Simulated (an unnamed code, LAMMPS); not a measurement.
# Na+ TFSI- in gamma-butyrolactone and tetrahydrofuran at 400 K (107 atoms): a short ab initio trajectory, part 2 of 4

How do the atoms of Na+ TFSI- in gamma-butyrolactone and tetrahydrofuran at 400 K (107 atoms) move, and what local order do they keep?

unnamed code; Kohn-Sham DFT, LDA, PAW (set soft_2), plane waves.

The cell: 2 N, 4 S, 17 O, 28 C, 12 F, 42 H and 2 Na. The network of contacts between molecules at the start is that of the classical potential that made the cell. The functional has no dispersion term. The density was typed from a rule of thumb and may lie off the real one at this temperature. The Brillouin zone is sampled at Γ only, in a cell whose shortest periodic width is 11 Å.

So far. Step 3 (Single point at the start): Neighbours are counted within 1.34 Å (H-C), 1.85 Å (C-C), 1.73 Å (C-O), 1.62 Å (C-F), 2.21 Å (C-S), 1.88 Å (O-S), 2.83 Å (O-Na), 2.61 Å (F-Na), 1.98 Å (S-N).

### Step 4. Dynamics started at 400 K

Without a thermostat the total energy must stay constant, which tests forces and time step. The time step is 0.5 fs, short enough for the stretching of bonds to hydrogen.

The input, input.yaml:

```yaml
crystal:
  lattice:
    - [10.90761, 0.0, 0.0]
    - [0.0, 10.90761, 0.0]
    - [0.0, 0.0, 10.90761]
  atoms:
    [... the 107 atom lines of step 3 ...]
kpoints:
  mp_grid: { grid: [1, 1, 1] }
hamiltonian:
  xc: lda
scf:
  occupations: { method: fixed }
output:
  forces: true
md:
  timestep: 0.5
  n_steps: 400
  ensemble: nve
  temperature: 400
  initial_velocities: maxwell_boltzmann
  seed: 9040
```

On the command line:

```
$ dft run input.yaml --threads 4 --pin off --max-ram 8192MiB --backend cpu --events-out ev --progress --plain --runs-dir out
```

Log:

```text
Warning: md: disabling space-group detection — thermal motion breaks the input geometry's symmetry, so no spatial operation reduces the k-mesh or symmetrises the density; time reversal is kept, so that k and −k are solved as one point where they differ and the mesh holds both, and exact exchange and, on two spinor components, a DFT+U term hold to it where the run has them: [...]
[...]
Crystal: 107 atoms, lattice volume = 1297.743 Å³
Basis set: ecut = 420 eV, 25413 PW (Γ)
Bands: 303, of which v1, the nominal top of the filled ones, is band 196 counted from 1 (195 counted from 0)
Symmetry: 1 space group operations
k-points: 1
[...]
SCF iter   1: F=—  HF=-33562.926683 eV  |F-HF|=—  |Δ(HF+E_count)|=         —  Δρ=1.06e-2  dr2=1.41e0  ethr=1.77e-3  ⟨swp⟩=4.0  Hψ=1009  notcnv=0  defer=103
[...]
SCF iter  11: F=-33562.382636 eV  HF=-33562.382636 eV  |F-HF|=6.20e-8  |Δ(HF+E_count)|=   2.22e-7  Δρ=1.97e-6  dr2=5.95e-8  ethr=2.55e-11  ⟨swp⟩=3.0  Hψ=941  notcnv=0
SCF 1 converged in 11 iterations: F = -33562.382636 eV  dr2 = 5.95e-8
[...]
md step     0: t =     0.00 fs  T =   400.0 K  F+E_penalty+E_count = -33562.38263631 eV  E_kin = 5.480624 eV  conserved = -33556.90201236 eV  (11 SCF iters)
[... from here on, the SCF cycles and remarks between the steps are left out ...]
md step     1: t =     0.50 fs  T =   404.4 K  F+E_penalty+E_count = -33562.44519845 eV  E_kin = 5.541520 eV  conserved = -33556.90367819 eV  (8 SCF iters)
md step     2: t =     1.00 fs  T =   414.7 K  F+E_penalty+E_count = -33562.58891476 eV  E_kin = 5.682092 eV  conserved = -33556.90682284 eV  (8 SCF iters)
md step     3: t =     1.50 fs  T =   427.2 K  F+E_penalty+E_count = -33562.76375626 eV  E_kin = 5.853665 eV  conserved = -33556.91009141 eV  (9 SCF iters)
md step     4: t =     2.00 fs  T =   438.3 K  F+E_penalty+E_count = -33562.91706960 eV  E_kin = 6.004894 eV  conserved = -33556.91217595 eV  (9 SCF iters)
md step     5: t =     2.50 fs  T =   445.3 K  F+E_penalty+E_count = -33563.01381666 eV  E_kin = 6.101363 eV  conserved = -33556.91245327 eV  (5 SCF iters)
md step     6: t =     3.00 fs  T =   447.8 K  F+E_penalty+E_count = -33563.04662131 eV  E_kin = 6.135441 eV  conserved = -33556.91118012 eV  (4 SCF iters)
md step     7: t =     3.50 fs  T =   446.9 K  F+E_penalty+E_count = -33563.03251831 eV  E_kin = 6.123309 eV  conserved = -33556.90920955 eV  (4 SCF iters)
md step     8: t =     4.00 fs  T =   444.7 K  F+E_penalty+E_count = -33563.00039711 eV  E_kin = 6.092927 eV  conserved = -33556.90747009 eV  (4 SCF iters)
md step     9: t =     4.50 fs  T =   443.0 K  F+E_penalty+E_count = -33562.97689746 eV  E_kin = 6.070397 eV  conserved = -33556.90650014 eV  (4 SCF iters)
md step    10: t =     5.00 fs  T =   443.1 K  F+E_penalty+E_count = -33562.97783278 eV  E_kin = 6.071540 eV  conserved = -33556.90629277 eV  (9 SCF iters)
md step    11: t =     5.50 fs  T =   445.3 K  F+E_penalty+E_count = -33563.00760096 eV  E_kin = 6.101069 eV  conserved = -33556.90653237 eV  (5 SCF iters)
md step    12: t =     6.00 fs  T =   449.3 K  F+E_penalty+E_count = -33563.06332078 eV  E_kin = 6.156336 eV  conserved = -33556.90698459 eV  (4 SCF iters)
md step    13: t =     6.50 fs  T =   454.7 K  F+E_penalty+E_count = -33563.13815745 eV  E_kin = 6.230480 eV  conserved = -33556.90767730 eV  (4 SCF iters)
md step    14: t =     7.00 fs  T =   460.7 K  F+E_penalty+E_count = -33563.22120788 eV  E_kin = 6.312467 eV  conserved = -33556.90874089 eV  (4 SCF iters)
md step    15: t =     7.50 fs  T =   466.1 K  F+E_penalty+E_count = -33563.29606917 eV  E_kin = 6.385943 eV  conserved = -33556.91012603 eV  (4 SCF iters)
md step    16: t =     8.00 fs  T =   469.3 K  F+E_penalty+E_count = -33563.34199394 eV  E_kin = 6.430499 eV  conserved = -33556.91149492 eV  (4 SCF iters)
md step    17: t =     8.50 fs  T =   469.1 K  F+E_penalty+E_count = -33563.33914188 eV  E_kin = 6.426784 eV  conserved = -33556.91235783 eV  (4 SCF iters)
md step    18: t =     9.00 fs  T =   464.5 K  F+E_penalty+E_count = -33563.27601063 eV  E_kin = 6.363712 eV  conserved = -33556.91229822 eV  (4 SCF iters)
md step    19: t =     9.50 fs  T =   455.8 K  F+E_penalty+E_count = -33563.15570637 eV  E_kin = 6.244554 eV  conserved = -33556.91115278 eV  (4 SCF iters)
md step    20: t =    10.00 fs  T =   444.4 K  F+E_penalty+E_count = -33562.99816829 eV  E_kin = 6.089034 eV  conserved = -33556.90913405 eV  (8 SCF iters)
md step    21: t =    10.50 fs  T =   432.8 K  F+E_penalty+E_count = -33562.83644987 eV  E_kin = 5.929589 eV  conserved = -33556.90686056 eV  (5 SCF iters)
md step    22: t =    11.00 fs  T =   423.4 K  F+E_penalty+E_count = -33562.70683482 eV  E_kin = 5.801638 eV  conserved = -33556.90519654 eV  (4 SCF iters)
md step    23: t =    11.50 fs  T =   418.2 K  F+E_penalty+E_count = -33562.63542576 eV  E_kin = 5.730531 eV  conserved = -33556.90489447 eV  (5 SCF iters)
[...]
md step   393: t =   196.50 fs  T =   430.8 K  F+E_penalty+E_count = -33562.80569268 eV  E_kin = 5.902025 eV  conserved = -33556.90366724 eV  (5 SCF iters)
md step   394: t =   197.00 fs  T =   430.3 K  F+E_penalty+E_count = -33562.79994550 eV  E_kin = 5.896237 eV  conserved = -33556.90370868 eV  (5 SCF iters)
md step   395: t =   197.50 fs  T =   435.6 K  F+E_penalty+E_count = -33562.87429903 eV  E_kin = 5.968864 eV  conserved = -33556.90543481 eV  (4 SCF iters)
md step   396: t =   198.00 fs  T =   444.7 K  F+E_penalty+E_count = -33563.00159088 eV  E_kin = 6.093334 eV  conserved = -33556.90825653 eV  (4 SCF iters)
md step   397: t =   198.50 fs  T =   454.5 K  F+E_penalty+E_count = -33563.13807092 eV  E_kin = 6.227072 eV  conserved = -33556.91099927 eV  (4 SCF iters)
md step   398: t =   199.00 fs  T =   461.9 K  F+E_penalty+E_count = -33563.24122722 eV  E_kin = 6.328674 eV  conserved = -33556.91255305 eV  (4 SCF iters)
md step   399: t =   199.50 fs  T =   465.2 K  F+E_penalty+E_count = -33563.28673181 eV  E_kin = 6.374308 eV  conserved = -33556.91242344 eV  (4 SCF iters)
md step   400: t =   200.00 fs  T =   464.6 K  F+E_penalty+E_count = -33563.27616993 eV  E_kin = 6.365264 eV  conserved = -33556.91090622 eV  (8 SCF iters)
SCF converged after 8 iterations
Free energy (F): -33563.276170 eV
[...]
Internal energy: -33563.276170 eV  (E = F + TS)
E sigma→0 (E₀):  -33563.276170 eV
Fermi energy:    -0.242396 eV
[...]
--- Forces (eV/Å), atoms counted from 1 ---
  atom   1  N     -2.60510265    -0.91612484     0.25058857
  atom   2  S     -0.12574693     0.74351968     1.53386605
  atom   3  O     -0.16697392     1.06456972    -0.09249081
  atom   4  O      1.44901171    -0.52218334     0.24376178
  atom   5  C      0.65448782    -2.98793057    -1.21066240
  atom   6  F     -0.75751082     1.07881730    -0.25685446
  atom   7  F     -0.78508470     0.33534361     0.67468058
  atom   8  F      0.10775110     0.41590961     0.43975355
  atom   9  S      5.44170389    -1.56778104    -0.41795010
  atom  10  O     -2.92076068     0.09888301    -1.57770594
  atom  11  O     -0.30921304     0.67841220     0.65698329
  atom  12  C      0.33819208     1.21682205     0.26895124
  atom  13  F     -0.46708601     0.70058399    -1.07400769
  atom  14  F      1.47894393     0.32402686     0.02282708
[...]
atom 106  Na     0.16998623    -0.60913449    -0.30256759
  atom 107  Na     0.12665455     0.32100729     0.08822434
  max |Σ_I F_I| component: 2.11e-4 eV/Å
--- MD trajectory: 400 steps, t = 0.0 → 200.0 fs ---
  final state: T = 464.6 K   F+E_penalty+E_count = -33563.27616993 eV   E_kin = 6.365264 eV
  conserved energy: peak-to-peak 1.261e-2 eV (1.178e-4 eV/atom) over 200.0 fs
```

The job ended after 35 min (4 threads of Arm Neoverse V1, shared host; peak memory 1.3 GiB; 2.2 h of CPU time).

The program notes that it switched symmetry off.

The trajectory, sampled:

| time (fs) | T (K) | potential (meV/atom) | conserved (meV/atom) |
| --- | --- | --- | --- |
| 0.0 | 400 | 0.0 | 0.00 |
| 13.5 | 423 | -3.0 | -0.09 |
| 26.5 | 453 | -6.8 | -0.05 |
| 40.0 | 424 | -3.1 | -0.05 |
| 53.5 | 448 | -6.2 | -0.05 |
| 66.5 | 520 | -15.4 | -0.08 |
| 80.0 | 464 | -8.2 | -0.04 |
| 93.5 | 487 | -11.2 | -0.06 |
| 106.5 | 465 | -8.3 | -0.06 |
| 120.0 | 495 | -12.3 | -0.07 |
| 133.5 | 494 | -12.1 | -0.06 |
| 146.5 | 477 | -9.9 | -0.08 |
| 160.0 | 518 | -15.2 | -0.09 |
| 173.5 | 513 | -14.5 | -0.07 |
| 186.5 | 511 | -14.3 | -0.07 |
| 200.0 | 465 | -8.4 | -0.08 |

Mean square displacement from the first frame to the last: N 1.1 Å², S 0.13 Å², O 0.58 Å², C 0.51 Å², F 0.62 Å², H 1.2 Å², Na 0.62 Å².

The mean square displacement by time lag:

| time lag (fs) | C (Å²) | F (Å²) | H (Å²) | N (Å²) | Na (Å²) | O (Å²) | S (Å²) |
| --- | --- | --- | --- | --- | --- | --- | --- |
| 0.5 | 2.4e-5 | 2.0e-5 | 2.5e-4 | 2.3e-5 | 1.1e-5 | 2.1e-5 | 1.2e-5 |
| 8.5 | 0.00547 | 0.00551 | 0.0407 | 0.00613 | 0.00313 | 0.00548 | 0.00305 |
| 12.5 | 0.00958 | 0.0112 | 0.0612 | 0.0120 | 0.00674 | 0.0107 | 0.00557 |
| 21.0 | 0.0156 | 0.0267 | 0.0665 | 0.0268 | 0.0189 | 0.0241 | 0.0104 |
| 29.5 | 0.0215 | 0.0446 | 0.0764 | 0.0424 | 0.0372 | 0.0408 | 0.0155 |
| 37.5 | 0.0318 | 0.0628 | 0.115 | 0.0574 | 0.0599 | 0.0607 | 0.0211 |
| 41.5 | 0.0380 | 0.0721 | 0.131 | 0.0651 | 0.0731 | 0.0717 | 0.0237 |
| 50.0 | 0.0513 | 0.0926 | 0.159 | 0.0831 | 0.105 | 0.0959 | 0.0288 |
| 58.5 | 0.0657 | 0.116 | 0.202 | 0.106 | 0.143 | 0.123 | 0.0352 |
| 62.5 | 0.0738 | 0.129 | 0.227 | 0.118 | 0.162 | 0.137 | 0.0388 |
| 70.5 | 0.0914 | 0.157 | 0.262 | 0.144 | 0.203 | 0.167 | 0.0472 |
| 79.0 | 0.112 | 0.189 | 0.303 | 0.170 | 0.249 | 0.201 | 0.0579 |
| 87.5 | 0.134 | 0.221 | 0.362 | 0.197 | 0.298 | 0.238 | 0.0699 |
| 91.5 | 0.144 | 0.237 | 0.386 | 0.211 | 0.322 | 0.255 | 0.0756 |
| 100.0 | 0.166 | 0.271 | 0.434 | 0.247 | 0.372 | 0.292 | 0.0876 |

The drift taken off is the plain mean over atoms, not the centre of mass, so with hydrogen in the cell the heavy atoms' values at short lags are too large.

Over the second half of 200 fs the temperature averages 474 K with swings of 31 K r.m.s. The conserved energy stays within 0.12 meV/atom, peak to peak. From first frame to last H has the largest mean square displacement, 1.2 Å² at the end; the farthest move is 2.51 Å. The mean temperature of 474 K lies well off the 400 K of the input: without a thermostat, the energy that the start releases heats the cell. The run spans 0.20 ps, too short for its means to be equilibrium values.

### Step 5. Local order late in the run

The g(r) is a mean over the second half.

Density 1.38 g/cm³, 12.13 Å³ an atom.

Mean of 14 frames. Pair distribution functions g(r), in bins of 0.2 Å:

| r (Å) | total | H-H | H-C | H-O | H-F | H-S | H-N |
| --- | --- | --- | --- | --- | --- | --- | --- |
| 1.00 | 1.29 | 0.00 | 6.30 | 0.00 | 0.00 | 0.00 | 0.00 |
| 1.20 | 2.14 | 0.00 | 8.71 | 0.00 | 0.00 | 0.00 | 0.00 |
| 1.40 | 1.50 | 0.00 | 0.00 | 0.00 | 0.00 | 0.00 | 0.00 |
| 1.60 | 0.75 | 0.43 | 0.00 | 0.00 | 0.00 | 0.00 | 0.00 |
| 1.80 | 0.60 | 3.38 | 0.00 | 0.03 | 0.00 | 0.00 | 0.00 |
| 2.00 | 0.66 | 0.41 | 0.96 | 2.49 | 0.03 | 0.00 | 0.00 |
| 2.20 | 1.71 | 1.31 | 4.60 | 1.11 | 0.37 | 0.00 | 0.00 |
| 2.40 | 1.14 | 1.92 | 0.59 | 0.38 | 0.77 | 0.00 | 0.00 |
| 2.60 | 0.87 | 1.58 | 0.33 | 0.67 | 0.79 | 0.00 | 0.00 |
| 2.80 | 0.91 | 1.38 | 0.86 | 1.42 | 0.80 | 0.03 | 0.00 |
| 3.00 | 0.96 | 1.56 | 1.15 | 1.26 | 0.75 | 0.19 | 0.00 |
| 3.20 | 0.97 | 0.95 | 1.50 | 1.33 | 0.76 | 0.62 | 0.08 |
| 3.40 | 0.77 | 0.63 | 0.97 | 0.64 | 0.39 | 0.83 | 0.62 |
| 3.60 | 0.74 | 0.65 | 0.64 | 0.69 | 0.62 | 0.78 | 0.47 |
| 3.80 | 0.90 | 1.05 | 0.74 | 1.02 | 0.87 | 1.16 | 0.76 |
| 4.00 | 0.99 | 1.27 | 0.74 | 1.15 | 0.90 | 0.92 | 0.82 |
| 4.20 | 0.93 | 1.13 | 0.82 | 0.97 | 1.02 | 0.99 | 0.92 |
| 4.40 | 0.92 | 0.88 | 0.83 | 0.96 | 1.02 | 0.73 | 0.86 |
| 4.60 | 0.97 | 0.83 | 0.83 | 0.92 | 1.21 | 0.92 | 0.93 |
| 4.80 | 1.05 | 0.77 | 0.97 | 1.19 | 1.39 | 0.92 | 1.03 |
| 5.00 | 1.12 | 0.93 | 1.21 | 1.16 | 0.98 | 1.36 | 1.29 |
| 5.20 | 1.06 | 0.92 | 1.08 | 1.04 | 1.01 | 1.44 | 1.81 |
| 5.40 | 1.00 | 0.91 | 0.96 | 1.00 | 0.92 | 1.41 | 1.19 |

(Part 2 of 4 ends here.)

[Logs are printed without paths, hosts, clocks, repeated set-up lines and the standing remarks that a program may print on its own settings, such as how far it seeks lower states.]

[Hosts, paths, dates, database ids (printed as entryN), source tags and the programs' standing remarks are cut or masked in the printed files.]
